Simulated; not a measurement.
## Simulated STM of Cr monolayer on Nb(110), started antiferromagnetic

Wanted: filled- and empty-state images of Cr monolayer on Nb(110), started antiferromagnetic.

Method: plane-wave DFT, PBE, built-in PAW, in the first sound run; inputs show where later runs differ.

## (1) The starting structure

The cell holds 10 atoms: 8 Nb and 2 Cr. Its edges and angles: a = 4.667 Å, b = 3.300 Å, c = 26.120 Å, α = 90.0°, β = 90.0°, γ = 90.0°. Vacuum lies along c.

## (2) Relaxation

The structure is relaxed first, because levels and dipoles at a surface follow the positions of the outer atoms.

Contents of input.yaml:

```yaml
crystal:
  lattice:
    - [4.6669047558, 0.0, 0.0]
    - [0.0, 3.3, 0.0]
    - [0.0, 0.0, 26.1203839893]
  atoms:
    - { symbol: Nb, position: [0.0, 0.0, 0.3254163493] }
    - { symbol: Nb, position: [0.5, 0.5, 0.3254163493] }
    - { symbol: Nb, position: [0.0, 0.5, 0.4147508851] }
    - { symbol: Nb, position: [0.5, 0.0, 0.4147508851] }
    - { symbol: Nb, position: [0.0, 0.0, 0.5040854208] }
    - { symbol: Nb, position: [0.5, 0.5, 0.5040854208] }
    - { symbol: Nb, position: [0.0, 0.5, 0.5934199566] }
    - { symbol: Nb, position: [0.5, 0.0, 0.5934199566] }
    - { symbol: Cr, position: [0.0, 0.0, 0.6745836507], spin: 3.0 }
    - { symbol: Cr, position: [0.5, 0.5, 0.6745836507], spin: -3.0 }
magnetization:
  spin_polarized: true
kpoints:
  mp_grid: { grid: [6, 8, 1] }
hamiltonian:
  xc: pbe
scf:
  occupations: { method: fermi_dirac, width: 0.1 }
  convergence: { dr2_threshold: 1.0e-08 }
efield:
  axis: 3
  dipole_correction: true
  ramp_position: 0.97
  ramp_width: 0.06
relax:
  f_tol: 0.015
  max_steps: 90
  constraints: [{ sites: [0, 1, 2, 3] }]
output:
  write_potential: true
  write_density: true
  volumetric_format: npy
```

Launch:

```
$ dft run input.yaml --threads 8 --pin off --max-ram 12288MiB --backend cpu --events-out ev --progress --plain --runs-dir out
```

Numbers of over 12 decimals in the logs are rounded to 6 here.

The log of the run:

```text
Engine: dft, aarch64-unknown-linux-gnu
Pseudopotentials: kind: paw
Pseudopotential: Nb, paw, valence charge 13, recommended cutoff 420 eV (normal), Nb.paw
Pseudopotential: Cr, paw, valence charge 14, recommended cutoff 420 eV (normal), Cr.paw
Functional definition: PBE
  parameter kappa = 0.804
  parameter beta = 0.066725
  exchange = pbe_x(kappa = kappa, mu = beta*pi^2/3)
  correlation = pbe_c(beta = beta)
Crystal: 10 atoms, lattice volume = 402.274 Å³
Basis set: ecut = 420 eV, 7915 PW (Γ), exchange–correlation on 64×48×360 points (8 copies of the dense FFT grid, shifted against one another)
Bands: 83, of which v1, the nominal top of the filled ones, is band 66 counted from 1 (65 counted from 0)
Symmetry: 4 space group operations
k-points: 20 of 48
Non-local potential: Nb, projectors of the file, l = 0: 3, l = 1: 2, l = 2: 2, l = 3: 1
Non-local potential: Cr, projectors of the file, l = 0: 3, l = 1: 2, l = 2: 3, l = 3: 1
PAW form: soft (Blöchl's): semilocal exchange-correlation on the pseudo side does not see the compensation charge
PAW one-centre angular grid: Nb, 590 points (default); XC on 64 Gauss nodes
PAW one-centre angular grid: Cr, 590 points (default); XC on 64 Gauss nodes
Initial density: superposition of atomic densities (neutral atoms: chi_scale 0, normalization atom)
Starting moments: Σ|m| = 6 μB on 2 of 10 sites
Initial wavefunctions: pseudopotential atomic-orbital guess
Functional: x = pbe(κ = 0.804, μ = 0.219515), c = pbe(β = 0.066725)
SCF iter   1: F=—  HF=-43176.283719 eV  |F-HF|=—  |Δ(HF+E_count)|=         —  Δρ=3.91e-2 (↑3.91e-2 ↓3.91e-2)  dr2=1.50e2  dr2_m=9.59e-2  M=0.000 μB ∫|m|=5.870 μB  β_m=0.30  ethr=3.10e-3  p=-0.000 e·Å  D=-2.67e-7 V/Å  ΔV_dip=0.00 eV  dr2_dipole=2.28e0  V_vac-E_F(+/−)=6.82/6.82 eV  ⟨swp⟩=9.4  Hψ=16466  notcnv=0
Mixer restart at iter 1: flushing history
efield: sawtooth ramp at fractional position 0.9700 (set: `efield.ramp_position`, or a place that a band, a saddle search or an elastic batch's reference lends), width 0.0600; the density the first Hamiltonian is built on has a dipole p = -0.000 e·Å; the dipole correction subtracts the counter field D = -2.67e-7 V/Å, which shifts the + side's vacuum level by +0.00 eV against the − side's; the planar-averaged density in the ramp window peaks in size at 4.1e-6 e/Å³
preconditioner: auto → LDOS  [metal: Δε(μ)=0.018 eV  Ē_g=4.032 eV  σ=0.100 eV  W_gap=0.05  n_scr=70 (ndim 8)  ℏωp=13.4 eV  f_vac=0.497  D(μ)=8.19/eV (n_scr^D=42)]
spin=Collinear: LDOS preconditioning applied to the charge; magnetization (m = ρ↑ − ρ↓) channel mixes plain (no charge-response kernel on spin).
SCF iter   2: F=—  HF=-43170.754271 eV  |F-HF|=—  |Δ(HF+E_count)|=    5.53e0  Δρ=2.07e-2 (↑2.07e-2 ↓2.07e-2)  dr2=4.26e1  dr2_m=6.13e-2  M=-0.000 μB ∫|m|=6.186 μB  β_m=0.46  ethr=3.10e-3  p=-0.029 e·Å  D=-1.32e-2 V/Å  ΔV_dip=0.34 eV  dr2_dipole=9.84e-2  V_vac-E_F(+/−)=5.96/5.61 eV  ⟨swp⟩=3.7  Hψ=7414  notcnv=0  defer=26
density mixer auto → msr1: a metal under ldos (density of states about μ 2.22 of a free-electron gas's, 70 screened modes)
SCF iter   3: F=—  HF=-43168.815378 eV  |F-HF|=—  |Δ(HF+E_count)|=    1.94e0  Δρ=7.28e-3 (↑7.27e-3 ↓7.28e-3)  dr2=1.77e0  dr2_m=6.03e-2  M=0.000 μB ∫|m|=6.529 μB  β_m=0.56  ethr=3.10e-3  p=0.000 e·Å  D=5.58e-5 V/Å  ΔV_dip=-0.00 eV  dr2_dipole=9.55e-1  V_vac-E_F(+/−)=4.36/4.36 eV  ⟨swp⟩=5.9  Hψ=9149  notcnv=0  defer=15
SCF iter   4: F=—  HF=-43168.889235 eV  |F-HF|=—  |Δ(HF+E_count)|=   7.39e-2  Δρ=4.43e-3 (↑4.43e-3 ↓4.42e-3)  dr2=2.37e-1  dr2_m=4.39e-2  M=0.000 μB ∫|m|=6.751 μB  β_m=0.60  ethr=1.34e-3  p=0.039 e·Å  D=1.75e-2 V/Å  ΔV_dip=-0.46 eV  dr2_dipole=7.27e-2  V_vac-E_F(+/−)=4.18/4.63 eV  ⟨swp⟩=2.6  Hψ=4195  notcnv=0  defer=14
SCF iter   5: F=—  HF=-43168.938161 eV  |F-HF|=—  |Δ(HF+E_count)|=         —  Δρ=4.29e-3 (↑4.29e-3 ↓4.29e-3)  dr2=1.60e-2  dr2_m=6.47e-2  M=0.000 μB ∫|m|=7.179 μB  β_m=0.60  ethr=1.79e-4  p=0.058 e·Å  D=2.61e-2 V/Å  ΔV_dip=-0.68 eV  dr2_dipole=1.13e-3  V_vac-E_F(+/−)=3.97/4.65 eV  ⟨swp⟩=2.4  Hψ=5059  notcnv=0  defer=10
SCF iter   6: F=—  HF=-43168.932450 eV  |F-HF|=—  |Δ(HF+E_count)|=   5.71e-3  Δρ=2.10e-3 (↑2.10e-3 ↓2.10e-3)  dr2=7.53e-3  dr2_m=1.54e-2  M=0.000 μB ∫|m|=7.243 μB  β_m=0.80  ethr=1.21e-5  p=0.057 e·Å  D=2.56e-2 V/Å  ΔV_dip=-0.67 eV  dr2_dipole=2.61e-3  V_vac-E_F(+/−)=3.95/4.62 eV  ⟨swp⟩=2.5  Hψ=4650  notcnv=0  defer=10
SCF iter   7: F=—  HF=-43168.931467 eV  |F-HF|=—  |Δ(HF+E_count)|=   9.84e-4  Δρ=2.19e-4 (↑2.19e-4 ↓2.15e-4)  dr2=8.42e-4  dr2_m=4.72e-5  M=-0.000 μB ∫|m|=7.313 μB  β_m=0.72  ethr=5.71e-6  p=0.052 e·Å  D=2.34e-2 V/Å  ΔV_dip=-0.61 eV  dr2_dipole=1.01e-5  V_vac-E_F(+/−)=3.94/4.55 eV  ⟨swp⟩=2.8  Hψ=6041  notcnv=0  defer=8
SCF iter   8: F=—  HF=-43168.931407 eV  |F-HF|=—  |Δ(HF+E_count)|=   5.98e-5  Δρ=9.51e-5 (↑9.51e-5 ↓9.39e-5)  dr2=1.34e-4  dr2_m=2.44e-5  M=0.000 μB ∫|m|=7.328 μB  β_m=0.75  ethr=6.38e-7  p=0.051 e·Å  D=2.30e-2 V/Å  ΔV_dip=-0.60 eV  dr2_dipole=6.41e-6  V_vac-E_F(+/−)=3.95/4.55 eV  ⟨swp⟩=3.5  Hψ=6790  notcnv=0  defer=2
SCF iter   9: F=—  HF=-43168.931441 eV  |F-HF|=—  |Δ(HF+E_count)|=   3.44e-5  Δρ=3.26e-5 (↑3.23e-5 ↓3.26e-5)  dr2=7.06e-6  dr2_m=3.33e-6  M=0.000 μB ∫|m|=7.339 μB  β_m=0.83  ethr=1.02e-7  p=0.050 e·Å  D=2.27e-2 V/Å  ΔV_dip=-0.59 eV  dr2_dipole=1.87e-6  V_vac-E_F(+/−)=3.95/4.54 eV  ⟨swp⟩=2.2  Hψ=4443  notcnv=0  defer=2
SCF iter  10: F=—  HF=-43168.931448 eV  |F-HF|=—  |Δ(HF+E_count)|=   6.54e-6  Δρ=1.19e-5 (↑1.19e-5 ↓1.14e-5)  dr2=2.23e-6  dr2_m=3.92e-7  M=0.000 μB ∫|m|=7.344 μB  β_m=0.81  ethr=5.35e-9  p=0.050 e·Å  D=2.26e-2 V/Å  ΔV_dip=-0.59 eV  dr2_dipole=7.30e-7  V_vac-E_F(+/−)=3.95/4.54 eV  ⟨swp⟩=3.5  Hψ=6817  notcnv=0  defer=2
SCF iter  11: F=—  HF=-43168.931449 eV  |F-HF|=—  |Δ(HF+E_count)|=   7.02e-7  Δρ=6.82e-6 (↑6.15e-6 ↓6.82e-6)  dr2=5.53e-7  dr2_m=1.09e-7  M=0.000 μB ∫|m|=7.346 μB  β_m=0.76  ethr=1.69e-9  p=0.050 e·Å  D=2.26e-2 V/Å  ΔV_dip=-0.59 eV  dr2_dipole=2.00e-7  V_vac-E_F(+/−)=3.95/4.54 eV  ⟨swp⟩=2.2  Hψ=5637  notcnv=0  defer=2
SCF iter  12: F=—  HF=-43168.931449 eV  |F-HF|=—  |Δ(HF+E_count)|=   4.08e-8  Δρ=3.40e-6 (↑3.01e-6 ↓3.40e-6)  dr2=5.87e-8  dr2_m=2.68e-8  M=-0.000 μB ∫|m|=7.346 μB  β_m=0.73  ethr=4.19e-10  p=0.050 e·Å  D=2.26e-2 V/Å  ΔV_dip=-0.59 eV  dr2_dipole=1.18e-9  V_vac-E_F(+/−)=3.95/4.54 eV  ⟨swp⟩=2.0  Hψ=5806  notcnv=0  defer=2
[...]
density mixer auto → msr1: a metal under ldos (density of states about μ 2.47 of a free-electron gas's, 70 screened modes)
SCF iter   3: F=—  HF=-43168.934933 eV  |F-HF|=—  |Δ(HF+E_count)|=   7.31e-4  Δρ=4.23e-4 (↑4.23e-4 ↓4.23e-4)  dr2=1.01e-2  dr2_m=4.47e-4  M=0.000 μB ∫|m|=7.296 μB  β_m=0.55  ethr=9.20e-5  p=0.050 e·Å  D=2.26e-2 V/Å  ΔV_dip=-0.59 eV  dr2_dipole=3.43e-3  V_vac-E_F(+/−)=3.94/4.53 eV  ⟨swp⟩=1.8  Hψ=3556  notcnv=0
SCF iter   4: F=—  HF=-43168.934423 eV  |F-HF|=—  |Δ(HF+E_count)|=   5.10e-4  Δρ=9.91e-5 (↑9.91e-5 ↓9.91e-5)  dr2=9.49e-4  dr2_m=9.72e-6  M=0.000 μB ∫|m|=7.285 μB  β_m=0.56  ethr=7.64e-6  p=0.051 e·Å  D=2.28e-2 V/Å  ΔV_dip=-0.60 eV  dr2_dipole=3.62e-4  V_vac-E_F(+/−)=3.94/4.54 eV  ⟨swp⟩=2.0  Hψ=4415  notcnv=0
SCF iter   5: F=—  HF=-43168.934464 eV  |F-HF|=—  |Δ(HF+E_count)|=   4.11e-5  Δρ=8.71e-5 (↑8.71e-5 ↓8.71e-5)  dr2=2.16e-4  dr2_m=1.46e-5  M=0.000 μB ∫|m|=7.289 μB  β_m=0.54  ethr=7.19e-7  p=0.051 e·Å  D=2.28e-2 V/Å  ΔV_dip=-0.60 eV  dr2_dipole=6.74e-5  V_vac-E_F(+/−)=3.94/4.54 eV  ⟨swp⟩=2.0  Hψ=4192  notcnv=0
SCF iter   6: F=—  HF=-43168.934472 eV  |F-HF|=—  |Δ(HF+E_count)|=   7.79e-6  Δρ=2.66e-5 (↑2.66e-5 ↓2.66e-5)  dr2=2.00e-5  dr2_m=1.26e-6  M=-0.000 μB ∫|m|=7.286 μB  β_m=0.62  ethr=1.64e-7  p=0.051 e·Å  D=2.28e-2 V/Å  ΔV_dip=-0.60 eV  dr2_dipole=6.42e-6  V_vac-E_F(+/−)=3.94/4.54 eV  ⟨swp⟩=2.1  Hψ=4516  notcnv=0
SCF iter   7: F=—  HF=-43168.934474 eV  |F-HF|=—  |Δ(HF+E_count)|=   2.69e-6  Δρ=5.41e-6 (↑5.40e-6 ↓5.41e-6)  dr2=5.14e-7  dr2_m=5.66e-8  M=-0.000 μB ∫|m|=7.287 μB  β_m=0.73  ethr=1.51e-8  p=0.051 e·Å  D=2.28e-2 V/Å  ΔV_dip=-0.60 eV  dr2_dipole=3.69e-12  V_vac-E_F(+/−)=3.94/4.54 eV  ⟨swp⟩=2.5  Hψ=4597  notcnv=0
SCF iter   8: F=—  HF=-43168.934475 eV  |F-HF|=—  |Δ(HF+E_count)|=   3.92e-7  Δρ=3.94e-6 (↑3.92e-6 ↓3.94e-6)  dr2=1.63e-7  dr2_m=4.02e-8  M=0.000 μB ∫|m|=7.287 μB  β_m=0.74  ethr=3.89e-10  p=0.051 e·Å  D=2.28e-2 V/Å  ΔV_dip=-0.60 eV  dr2_dipole=5.25e-8  V_vac-E_F(+/−)=3.94/4.54 eV  ⟨swp⟩=3.0  Hψ=6257  notcnv=0
SCF iter   9: F=—  HF=-43168.934475 eV  |F-HF|=—  |Δ(HF+E_count)|=   2.04e-8  Δρ=8.97e-7 (↑8.97e-7 ↓8.85e-7)  dr2=1.31e-8  dr2_m=1.89e-9  M=-0.000 μB ∫|m|=7.287 μB  β_m=0.74  ethr=1.24e-10  p=0.051 e·Å  D=2.28e-2 V/Å  ΔV_dip=-0.60 eV  dr2_dipole=5.73e-9  V_vac-E_F(+/−)=3.94/4.54 eV  ⟨swp⟩=2.1  Hψ=4561  notcnv=0
SCF iter  10: F=—  HF=-43168.934475 eV  |F-HF|=—  |Δ(HF+E_count)|=   5.85e-9  Δρ=6.26e-7 (↑6.26e-7 ↓5.90e-7)  dr2=1.81e-8  dr2_m=5.97e-10  M=0.000 μB ∫|m|=7.287 μB  β_m=0.86  ethr=9.95e-12  p=0.051 e·Å  D=2.28e-2 V/Å  ΔV_dip=-0.60 eV  dr2_dipole=7.59e-9  V_vac-E_F(+/−)=3.94/4.54 eV  ⟨swp⟩=2.3  Hψ=6006  notcnv=0
SCF iter  11: F=-43168.934475 eV  HF=-43168.934475 eV  |F-HF|=1.76e-9  |Δ(HF+E_count)|=   1.54e-9  Δρ=3.23e-7 (↑2.76e-7 ↓3.23e-7)  dr2=1.73e-9  dr2_m=1.42e-10  M=-0.000 μB ∫|m|=7.287 μB  ethr=7.58e-12  p=0.051 e·Å  D=2.28e-2 V/Å  ΔV_dip=-0.60 eV  dr2_dipole=3.13e-10  V_vac-E_F(+/−)=3.94/4.54 eV  ⟨swp⟩=6.8  Hψ=18289  notcnv=0
SCF 3 converged in 11 iterations: F = -43168.934475 eV  dr2 = 1.73e-9
relax step   3: F+E_penalty+E_count = -43168.93447491 eV  Δ(F+E_penalty+E_count) = -3.026e-3 eV  max|allowed force component| = 6.090e-3 eV/Å  Δτ_max = 0.0318 Å  (11 SCF iters, accepted)
NSCF: frozen V_eff on 20 k-points
the search or the solves at the SCF's close seem to have found levels that the self-consistency loop had missed (the run counts 4). By its estimate they hold under 1e-12 electrons; where the run keeps them, the occupations were computed again with them
WARN: The output density's exchange-correlation potential varies sharply where the density is thin. Do not read a vacuum level from v_tot or v_xc, or from such a field of the output density. On a cell that repeats whose density bears no net charge and no dipole along the vacuum's axis use v_es (v_loc + v_h of the components); under efield.dipole_correction with no amplitude use v_es + v_field, which holds any externa [...]
SCF converged after 11 iterations
Magnetization: -0.0000 μB (66.0000 up, 66.0000 down)
Absolute magnetization: 7.2887 μB (∫|ρ↑−ρ↓|, with the PAW one-centre terms)
Spin contamination: 3.0796 ħ² per cell (⟨S²⟩ above its minimum at these occupations)
Per-site moments (μB) at R_I (Å): [(0.016758, 1.178877), (-0.016758, 1.178877), (0.014291, 1.178877), (-0.014291, 1.178877), (-0.057267, 1.178877), (0.057268, 1.178877), (-0.211325, 1.101811), (0.211325, 1.101811), (2.923578, 1.101811), (-2.923579, 1.101811)]
Free energy (F): -43168.934475 eV
Harris-Foulkes:  -43168.934475 eV  (|F-HF|=1.76e-9)
Internal energy: -43168.497844 eV  (E = F + TS)
E sigma→0 (E₀):  -43168.716159 eV
Entropy (-TS):   -0.436631 eV (-43.663 meV/atom)
Fermi energy:    5.192553 eV
Dipole field:    D = 0.022784 V/Å  (p = 0.050651 e·Å, saw-weighted, corrected)
Work function:   Φ+ = 3.9425 eV   Φ− = 4.5376 eV
Levels:          The Fermi level and band energies are counted from a zero that moves with the ramp; work functions are not
--- Per-component energies (eV) ---
  E_band       = -2524.907648
  E_kinetic    = 3833.330118
  E_local      = -150113.589675  (includes V_loc(G=0)·N_el)
  E_nonlocal   = 1128.361454
  E_hartree    = 73013.543571
  E_xc         = -1675.239140
  E_vxc        = -2048.341898  (∫ρ·V_xc dr)
  E_paw        = -26984.857748  (= ΣΔE_a)
  E_vpaw       = -1351.320203  (= ΣTr[D̂ρ^β])
  E_aug_tail   = 0.000786  (compensation charges beyond the density's cutoff)
  E_efield     = 0.000577  (sawtooth field / dipole correction)
  E_vefield    = -0.431566  (∫n·V_field dr)
  E_ewald      = 57629.952213
  E_smearing   = -0.436631  (= −TS)
  E_closure    = -0.000000  (closes the sum)
  Σ components = -43168.934475   (vs F -43168.934475, Δ=0.00e0)
--- Forces (eV/Å), atoms counted from 1 ---
  atom   1  Nb    -0.00000000     0.00000000     0.32848542
  atom   2  Nb    -0.00000000    -0.00000000     0.32848509
  atom   3  Nb     0.00000000    -0.00000000    -0.32642421
  atom   4  Nb     0.00000000     0.00000000    -0.32642358
  atom   5  Nb     0.00000000    -0.00000000    -0.00608598
  atom   6  Nb     0.00000000     0.00000000    -0.00608973
  atom   7  Nb    -0.00000000    -0.00000000     0.00015213
  atom   8  Nb    -0.00000000     0.00000000     0.00015104
  atom   9  Cr    -0.00000000     0.00000000     0.00388553
  atom  10  Cr    -0.00000000    -0.00000000     0.00388457
  max |Σ_I F_I| component: 2.03e-5 eV/Å
--- Band table (eV; the first three rows and the last of 40) ---
  k-point 0 ↑: bands = [... 62 lower, 5.1493, 5.2345, 5.2643, 5.3593, 5.9437, 5.9611, 6.1354, 6.3919, ... 13 higher]
  k-point 1 ↑: bands = [... 62 lower, 4.7684, 4.9345, 5.2021, 5.3179, 5.6369, 5.7669, 5.9677, 6.2682, ... 13 higher]
  k-point 2 ↑: bands = [... 62 lower, 4.6387, 4.7006, 4.9130, 5.0969, 5.2134, 5.5321, 5.5541, 5.8789, ... 13 higher]
  k-point 19 ↓: bands = [... 62 lower, 5.0163, 5.2107, 5.3779, 6.0503, 6.0803, 6.1184, 6.1767, 6.6548, ... 13 higher]
--- Relaxed structure (3 steps of the walk, 2 accepted, 0 SCFs on fresh bases) ---
  F+E_penalty+E_count = -43168.93447491 eV   max|allowed force component| = 6.090e-3 eV/Å
  atoms:
    - { symbol: Nb, position: [0.0, 0.0, 0.325416] }
    - { symbol: Nb, position: [0.5, 0.500000, 0.325416] }
    - { symbol: Nb, position: [0.0, 0.500000, 0.414751] }
    - { symbol: Nb, position: [0.5, 0.0, 0.414751] }
    - { symbol: Nb, position: [-1.7247169643150604e-19, 0, 0.504641] }
    - { symbol: Nb, position: [0.5, 0.500000, 0.504641] }
    - { symbol: Nb, position: [-3.785624781841559e-19, 0.500000, 0.594638] }
    - { symbol: Nb, position: [0.5, 0, 0.594638] }
    - { symbol: Cr, position: [-1.4613995015372996e-19, 0, 0.675054] }
    - { symbol: Cr, position: [0.5, 0.500000, 0.675054] }
```

Wall time 83 s (8 threads of Arm Neoverse V2, shared host); peak memory 2 GiB.

Step by step:

| step | energy less that of the first step (eV) | largest force component (eV/Å) |
| --- | --- | --- |
| 1 | 0.0000 | 0.1166 |
| 2 | 0.0010 | 0.0731 |
| 3 | -0.0030 | 0.0061 |

Relaxation step 2 was tried and not accepted.

The run keeps the 4 symmetry operations that it works with, so distortions that break them were not tested.

The atoms that moved most (Å):

| atom | dx | dy | dz | length |
| --- | --- | --- | --- | --- |
| Nb8 | 0.000 | 0.000 | 0.032 | 0.032 |
| Nb7 | 0.000 | 0.000 | 0.032 | 0.032 |
| Nb6 | 0.000 | 0.000 | 0.015 | 0.015 |
| Nb5 | 0.000 | 0.000 | 0.014 | 0.014 |
| Cr10 | 0.000 | 0.000 | 0.012 | 0.012 |
| Cr9 | 0.000 | 0.000 | 0.012 | 0.012 |

Numbers from this step:

* energy at zero smearing: -43168.7162 eV
* work function, upper face: 3.942 eV
* work function, lower face: 4.538 eV
* dipole along the normal: 0.05065 e·Å
* step between the vacuum levels: -0.5951 eV

Site moment by atom:

| atom | site moment (μB) |
| --- | --- |
| Nb1 | 0.02 |
| Nb2 | -0.02 |
| Nb3 | 0.01 |
| Nb4 | -0.01 |
| Nb5 | -0.06 |
| Nb6 | 0.06 |
| Nb7 | -0.21 |
| Nb8 | 0.21 |
| Cr9 | 2.92 |
| Cr10 | -2.92 |

The relaxation took 3 steps and lowered the energy by 0.0030 eV; the largest force on the free atoms ends at 0.0061 eV/Å.

The work function of the upper face is 3.94 eV.

(Continued in part 2 of 5.)

[Logs are printed without paths, hosts, clocks, repeated set-up lines and the standing remarks that a program may print on its own settings, such as how far it seeks lower states.]

[Hosts, paths, dates, database ids (printed as entryN), source tags and the programs' standing remarks are cut or masked in the printed files.]
